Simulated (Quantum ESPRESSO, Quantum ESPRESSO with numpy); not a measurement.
# Si (4H polytype, cell built by hand): band edges, effective masses and transport, part 7 of 7

Aim: where do the bands of Si (4H polytype, cell built by hand) have their extrema, how heavy are electrons and holes, and what Seebeck coefficient follows?

Quantum ESPRESSO 7.5; DFT PBEsol, scalar-relativistic, plane waves, GBRV ultrasoft pseudopotentials.

So far. Step 6 (Bands along a path): The path shows an indirect gap of 0.45 eV (valence top at Γ, conduction bottom at M). The least direct gap is 1.22 eV. Step 9 (Curvature at the band edges): The refined gap is 0.446 eV, 3 meV under the value on the ground-state mesh, which misses an extremum.

This is not the structure that Si takes at ambient pressure and room temperature (diamond type); it is a model or a phase of other conditions.

## Step 10: Boltzmann transport at constant relaxation time

The bands are interpolated by star functions and summed on a fine mesh. With rigid bands and one relaxation time τ, the Seebeck coefficient is free of τ and the conductivities scale with it.

This step: DFT PBEsol, scalar-relativistic, plane waves, GBRV ultrasoft pseudopotentials (Quantum ESPRESSO with numpy post-processing).

Numbers from this step:

| Item | Value |
| --- | --- |
| hole density-of-states mass at 300 K | 0.929 m_e, all valleys |
| electron density-of-states mass at 300 K | 1.81 m_e, all valleys; rough where light |
| gap used | 0.4464 eV |

Rigid bands, constant relaxation time; rows that the mesh does not resolve are left out; y agrees with x. Transport, by row, the first 40 of 48 rows:

```
T (K)  doping (cm^-3, + holes)  mu - E_VBM (eV)  S x (uV/K)  S z (uV/K)  sigma/tau x (1/(Ω m s))  sigma/tau z (1/(Ω m s))  kappa_e/tau x (W/(m K s))  kappa_e/tau z (W/(m K s))  S² sigma/tau x (W/(m K² s))  S² sigma/tau z (W/(m K² s))  R_H, B along z (cm³/C)  Lorenz number (1e-8 V²/K²)  conductivity mass (m_e)  minority/majority carriers  mean S with tau ~ 1/DOS (uV/K)
  300                 -1.00e21           0.6922       -43.8       -39.9                  1.11e20                  3.09e19                    8.00e14                    2.24e14                      2.12e11                      4.93e10                -0.00184                        2.41                    0.335                    5.30e-14                           -17.9
  300                 -3.00e20           0.5454       -79.2       -84.9                  3.65e19                  1.10e19                    2.36e14                    6.48e13                      2.29e11                      7.97e10                -0.00491                        2.13                    0.302                    5.20e-11                             -62
  300                 -1.00e20           0.4772      -153.4      -176.2                  1.28e19                  3.32e18                    6.90e13                    1.74e13                      3.00e11                      1.03e11                 -0.0127                         1.8                    0.293                     2.20e-9                          -140.5
  300                 -3.00e19           0.4332      -252.2        -282                  3.91e18                  9.15e17                    1.91e13                    4.60e12                      2.49e11                      7.28e10                 -0.0402                        1.64                     0.29                     4.00e-8                            -240
  300                 -1.00e19           0.4013      -345.7      -377.7                  1.31e18                  2.97e17                    6.21e12                    1.48e12                      1.57e11                      4.23e10                  -0.119                        1.59                     0.29                     4.10e-7                          -333.8
  300                 -3.00e18            0.369      -449.2      -481.8                  3.94e17                  8.80e16                    1.85e12                    4.37e11                      7.95e10                      2.04e10                  -0.395                        1.57                    0.289                     4.70e-6                          -437.2
  300                 -1.00e18           0.3403      -543.7      -576.5                  1.31e17                  2.93e16                    6.16e11                    1.47e11                      3.89e10                       9.72e9                   -1.18                        1.57                    0.289                     4.30e-5                          -531.7
  300                 -1.00e17           0.2807      -738.3      -762.8                  1.32e16                  2.95e15                    8.77e10                    3.48e10                       7.21e9                       1.72e9                   -11.6                        2.38                    0.289                      0.0043                          -718.3
  300                  1.00e17           0.1398       654.8       680.3                  5.72e15                  4.23e15                    8.99e10                    3.83e10                       2.45e9                       1.96e9                     109                        4.64                    0.541                      0.0043                           642.4
  300                  1.00e18             0.08       475.4         488                  5.65e16                  4.21e16                    3.02e11                    2.43e11                      1.28e10                      1.00e10                    11.2                        1.82                    0.545                     4.30e-5                           449.9
  300                  3.00e18           0.0507       381.2       393.7                  1.70e17                  1.27e17                    8.98e11                    7.32e11                      2.47e10                      1.97e10                    3.72                         1.8                    0.543                     4.60e-6                           355.8
  300                  1.00e19           0.0162       278.5       290.8                  5.72e17                  4.32e17                    3.07e12                    2.51e12                      4.44e10                      3.65e10                     1.1                        1.83                    0.537                     3.60e-7                           253.7
  300                  3.00e19          -0.0217       187.4       199.4                  1.75e18                  1.36e18                    9.82e12                    8.17e12                      6.15e10                      5.40e10                   0.352                        1.91                    0.521                     2.80e-8                           163.9
  300                  1.00e20          -0.0865        99.4       110.9                  6.02e18                  5.04e18                    3.78e13                    3.32e13                      5.96e10                      6.20e10                  0.0918                        2.12                    0.495                    6.80e-10                            76.4
  300                  3.00e20          -0.1965        51.3        58.4                  1.73e19                  1.70e19                    1.22e14                    1.14e14                      4.54e10                      5.81e10                  0.0223                        2.32                    0.492                    3.20e-12                            22.4
  300                  1.00e21          -0.3874        31.5        23.6                  4.92e19                  4.33e19                    3.52e14                    3.02e14                      4.88e10                      2.41e10                 0.00643                        2.37                    0.597                    6.00e-16                            14.1
  600                 -1.00e21            0.681       -82.4       -71.1                  1.10e20                  3.01e19                    1.48e15                    3.89e14                      7.44e11                      1.52e11                 -0.0019                        2.24                    0.339                     1.10e-7                           -43.2
  600                 -3.00e20           0.5277      -144.8      -143.1                  3.54e19                  1.03e19                    4.35e14                    1.12e14                      7.42e11                      2.11e11                -0.00529                        2.02                    0.313                     7.00e-6                          -108.8
  600                 -1.00e20            0.441      -227.7        -235                  1.22e19                  3.41e18                    1.36e14                    3.39e13                      6.31e11                      1.88e11                 -0.0146                        1.83                    0.305                     1.10e-4                          -197.8
  600                 -3.00e19           0.3685      -327.2      -336.7                  3.70e18                  1.01e18                    4.13e13                    1.14e13                      3.96e11                      1.15e11                 -0.0469                        1.86                    0.302                      0.0015                          -297.9
  600                 -1.00e19           0.3094      -413.2      -409.4                  1.26e18                  3.45e17                    1.97e13                    8.87e12                      2.15e11                      5.79e10                  -0.133                         2.8                    0.299                       0.014                          -371.9
  600                 -3.00e18           0.2524        -450        -345                  4.50e17                  1.35e17                    2.33e13                    1.58e13                      9.11e10                      1.61e10                  -0.295                          10                        -                        0.13                          -321.1
  600                 -1.00e18           0.2193      -369.2      -117.8                  2.73e17                  1.00e17                    3.36e13                    2.07e13                      3.71e10                       1.39e9                  -0.174                        22.7                        -                        0.45                          -118.1
  600                 -1.00e17           0.2007      -254.4        58.3                  2.25e17                  9.92e16                    3.95e13                    2.09e13                      1.46e10                       3.37e8                   0.194                        30.3                        -                        0.92                            41.2
  600                  1.00e17           0.1965      -220.8        97.4                  2.19e17                  1.01e17                    4.05e13                    2.06e13                      1.07e10                       9.56e8                   0.316                        31.5                        -                        0.92                            76.7
  600                  1.00e18           0.1778       -53.7       243.6                  2.07e17                  1.16e17                    4.26e13                    1.82e13                       5.96e8                       6.86e9                   0.934                        32.6                        -                        0.45                           209.5
  600                  3.00e18           0.1443       209.7       371.6                  2.53e17                  1.81e17                    3.55e13                    1.28e13                      1.11e10                      2.50e10                    1.55                        20.3                        -                        0.12                           324.7
  600                  1.00e19           0.0859       324.2       359.6                  6.08e17                  5.02e17                    1.98e13                    9.39e12                      6.39e10                      6.49e10                    0.85                        4.76                    0.499                       0.014                           307.7
  600                  3.00e19           0.0227       261.6       277.2                  1.76e18                  1.50e18                    2.39e13                    1.81e13                      1.20e11                      1.15e11                   0.297                        2.19                    0.506                      0.0014                           224.7
  600                  1.00e20          -0.0637       169.6       180.6                  5.83e18                  5.20e18                    7.14e13                    6.04e13                      1.68e11                      1.70e11                  0.0821                        2.01                    0.501                     7.70e-5                           127.5
  600                  3.00e20          -0.1808       102.5       103.1                  1.67e19                  1.60e19                    2.25e14                    1.89e14                      1.76e11                      1.70e11                  0.0227                        2.16                    0.513                     2.70e-6                            52.4
  600                  1.00e21          -0.3797        60.2        41.4                  4.85e19                  4.14e19                    6.73e14                    5.15e14                      1.76e11                      7.12e10                 0.00654                        2.24                    0.611                     1.70e-8                            20.8
  900                 -1.00e21           0.6635      -114.6      -105.2                  1.08e20                  2.88e19                    1.99e15                    5.72e14                      1.41e12                      3.19e11                -0.00198                        2.07                    0.346                     2.00e-5                           -71.2
  900                 -3.00e20           0.4952      -192.6        -186                  3.42e19                  9.66e18                    6.10e14                    1.66e14                      1.27e12                      3.34e11                -0.00572                        1.97                    0.325                     5.90e-4                          -146.9
  900                 -1.00e20           0.3866      -275.9      -267.4                  1.18e19                  3.33e18                    2.28e14                    7.77e13                      8.97e11                      2.38e11                 -0.0159                        2.21                    0.317                      0.0071                          -228.4
  900                 -3.00e19           0.2905      -342.3      -280.3                  3.95e18                  1.18e18                    1.64e14                    9.94e13                      4.63e11                      9.29e10                 -0.0415                        5.23                        -                       0.075                          -254.9
  900                 -1.00e19             0.23      -309.4      -124.9                  2.10e18                  7.62e17                    2.24e14                    1.40e14                      2.01e11                      1.19e10                 -0.0446                        13.2                        -                        0.35                          -133.8
  900                 -3.00e18           0.2011      -237.7         5.4                  1.68e18                  7.25e17                    2.64e14                    1.46e14                      9.49e10                     20800000                 -0.0116                        18.3                        -                        0.72                           -24.5
  900                 -1.00e18           0.1923        -207        45.8                  1.60e18                  7.33e17                    2.75e14                    1.45e14                      6.85e10                       1.54e9                 0.00587                        19.6                        -                        0.89                            10.4
  900                 -1.00e17           0.1883      -191.9        63.6                  1.57e18                  7.39e17                    2.79e14                    1.44e14                      5.77e10                       2.99e9                  0.0149                        20.1                        -                        0.99                            25.9
```

Mean of the diagonal. Table of Seebeck coefficient by p-type doping:

| p-type doping (cm^-3) | 300 K (μV/K) | 600 K (μV/K) | 900 K (μV/K) |
| --- | --- | --- | --- |
| 1.0e17 | 663 | -115 | -103 |
| 1.0e18 | 480 | 45.4 | -86.7 |
| 3.0e18 | 385 | 264 | -49.6 |
| 1.0e19 | 283 | 336 | 70.7 |
| 3.0e19 | 191 | 267 | 222 |
| 1.0e20 | 103 | 173 | 213 |
| 3.0e20 | 53.7 | 103 | 143 |
| 1.0e21 | 28.9 | 53.9 | 78 |

The density of states by energy, zero at the valence-band maximum; read off at these points:

```csv
energy (eV),density of states (states/eV/cell)
-1.50,4.12
-1.40,3.91
-1.30,3.43
-1.20,2.70
-1.10,2.42
-1.00,2.07
-0.90,1.83
-0.80,1.55
-0.70,1.47
-0.60,1.10
-0.50,0.936
-0.40,0.746
-0.30,0.646
-0.20,0.381
-0.10,0.239
0.00,0.046
0.10,0
0.20,0
0.30,0
0.40,0
0.50,0.448
0.60,0.582
0.70,1.25
0.80,1.29
0.90,1.47
1.00,1.56
1.10,1.88
1.20,2.57
1.30,3.41
1.40,4.20
1.42,4.74
1.50,4.66
1.60,5.27
1.70,5.55
1.80,5.05
1.90,5.84
```

The hot, lightly doped rows show conduction by both carriers. Its onset is set by the gap, which a semilocal level does not get right.

Settings: bands on 18×18×4 points, 757 star functions (5 a point), sums on 108×108×28; no shift of the gap.

The thermal density-of-states mass of electrons, 1.8 mₑ, differs from 2.1 mₑ from the curvature and the valley count: the parabola holds only over less than kT, as along a flat, narrow band, or the sum near the edge is coarse.

## Step 11: What came out

```
gap                                                      : 0.446 eV, indirect
valence-band maximum                                     : Γ
conduction-band minimum                                  : Γ–M at 0.92
electron masses (mₑ)                                     : 0.116, 1.33, 1.57
electron valleys                                         : 6
hole masses along [100], from the top branch down (mₑ)   : 0.797, 0.13
hole masses along [001], from the top branch down (mₑ)   : 0.624, 0.624
Seebeck coefficient at 300 K, n-type 1e19 cm⁻³ (x, y, z) : -346, -346, -378 µV/K
Seebeck coefficient at 300 K, p-type 1e19 cm⁻³ (x, y, z) : 278, 278, 291 µV/K
```

Si (4H polytype, cell built by hand) has an indirect gap of 0.45 eV at this level, from Γ to Γ–M at 0.92, with conductivity masses of 0.30 mₑ (from the curvature) for electrons and 0.55 mₑ (thermal average) for holes. The conduction valley is strongly anisotropic: its heaviest mass is 14 times its lightest. It turns non-parabolic quickly (1.9 per eV), so the mass rises with filling. The valence top is 2-fold degenerate, so holes have several branches whose masses depend on direction. At 1e20 cm⁻³ and 300 K the power factor over τ is larger for electrons, by a factor of 3.9; equal relaxation times are assumed, which favours heavy bands. At low doping and high temperature, carriers excited across this gap cut the Seebeck coefficient and raise the Lorenz number. Between 1e17 and 1e18 cm⁻³ the Seebeck coefficient of electrons falls by 192 µV/K, the (k/e) ln 10 = 198 µV/K a decade of a non-degenerate gas. At 300 K and 1e18 cm⁻³ the electrons give a Lorenz number of 1.57e-8 V²/K², against 1.86e-8 for one parabolic band: bands that are flat along one direction or narrow against kT pull it down (1.49e-8 in two dimensions). Semilocal functionals usually give gaps that are too small, and light masses that are too light along with them. The cell was built by hand with ideal stacking and relaxed free-standing, without a substrate.

Wall times in the study that this comes from, which may hold more runs than are used here (Quantum ESPRESSO's pw.x, PBEsol, Si, 8 atoms, cutoff 40 Ry), all on 4 MPI ranks of Arm Neoverse V1, shared host:

| run | k-mesh | dense mesh | runs | wall time |
| --- | --- | --- | --- | --- |
| SCF | 6×6×2 | – | 1 | 12 s |
| cell relaxation | 9×9×4 | – | 1 | 3.1 min |
| SCF | 9×9×4 | – | 1 | 31 s |
| states at fixed density | 18×18×4 | 18×18×4 | 1 | 70 s |
| bands at fixed density | – | – | 4 | 11 s to 2.6 min each |

Each time is that of one step. Some steps read the files of earlier runs, which need not all be listed here.

[Launcher and loader lines and one remark on files are left out of these logs.]

[Logs are printed without paths, hosts, clocks, repeated set-up lines and the standing remarks that a program may print on its own settings, such as how far it seeks lower states.]

[Hosts, paths, dates, database ids (printed as entryN), source tags and the programs' standing remarks are cut or masked in the printed files.]
